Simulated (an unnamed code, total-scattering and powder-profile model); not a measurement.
## A powder scan of NiAg2S2

Simulated profile: kinematic lines, pseudo-Voigt shape with a Gaussian part from the instrument and a Lorentzian part 0.9λ/(D cos θ) + 4ε tan θ from the sample; no absorption or asymmetry.

Set-up: Cu Kα1 X-rays, λ = 1.5406 Å; 10° to 60° in steps of 0.02°; instrument width H² = U tan²θ + V tan θ + W with U = 0.0108, V = -0.0055, W = 0.00307 deg²; strongest peak 100000 counts, Poisson noise, background 1 % of it at low angle. The phase is pure NiAg2S2. The structure is made up (other elements in a known structure type) and was relaxed with DFT (PBE) in that symmetry; it need not be stable. Peaks picked from the smoothed scan:

| 2θ (°) | height | FWHM (°) |
| --- | --- | --- |
| 22.444 | 3.8 | 0.060 |
| 26.612 | 59.9 | 0.060 |
| 29.772 | 8.2 | 0.062 |
| 30.632 | 46.3 | 0.061 |
| 35.083 | 37.4 | 0.060 |
| 36.575 | 66.9 | 0.060 |
| 38.305 | 100.0 | 0.060 |
| 40.353 | 57.3 | 0.061 |
| 42.039 | 0.5 | 0.074 |
| 44.233 | 18.0 | 0.062 |
| 45.813 | 9.2 | 0.062 |
| 49.564 | 6.9 | 0.062 |
| 52.368 | 1.9 | 0.066 |
| 53.758 | 15.3 | 0.063 |
| 54.813 | 14.8 | 0.065 |
| 55.052 | 35.4 | 0.066 |
| 56.784 | 13.7 | 0.065 |

Picked widths are read at half the prominence, so those of peaks with close neighbours or at the end of the range are artefacts.

Q: What cell do the peaks give, and how far can it be trusted?

On orthorhombic axes (1/d² = h²/a² + k²/b² + l²/c²) the peaks free of neighbours at other d are 22.444° = 002, 26.612° = 020, 29.772° = 101, 30.632° = 110, 35.083° = 022, 36.575° = 013, 38.305° = 112, 40.353° = 121, 44.233° = 103, 45.813° = 004, 49.564° = 130, 52.368° = 123, 54.813° = 040, 55.052° = 132, 56.784° = 200. Least squares on the picked positions gives a = 3.2399 Å, b = 6.6939 Å, c = 7.9162 Å, r.m.s. 0.0005° in 2θ. The other picked peaks are weak, overlap or lie at the end of the range, and are left out of the fit.

The simulation used a = 3.2399 Å, b = 6.6939 Å, c = 7.9162 Å in Immm, with an ideal sample; 20 lines above 0.2 % of the strongest lie in the range and 17 maxima were picked. The fitted edges miss the true ones by up to 0.0000 Å.

All indices obey h+k+l=2n, so the lattice is body-centred (I). The space group sets no further condition on zones or rows. Absences alone leave I222, I2_12_12_1, I2mm, Im2m, Imm2 and Immm; intensities must choose among them.

The run (unnamed code, cell relaxation, PBE, spin-polarised, NiAg2S2, 5 atoms, k-mesh 9×9×9, cutoff 420 eV) took 98 s on 4 threads of Intel Xeon Platinum 8488C (Sapphire Rapids), shared host.

[A formula made up here can match a known compound.]
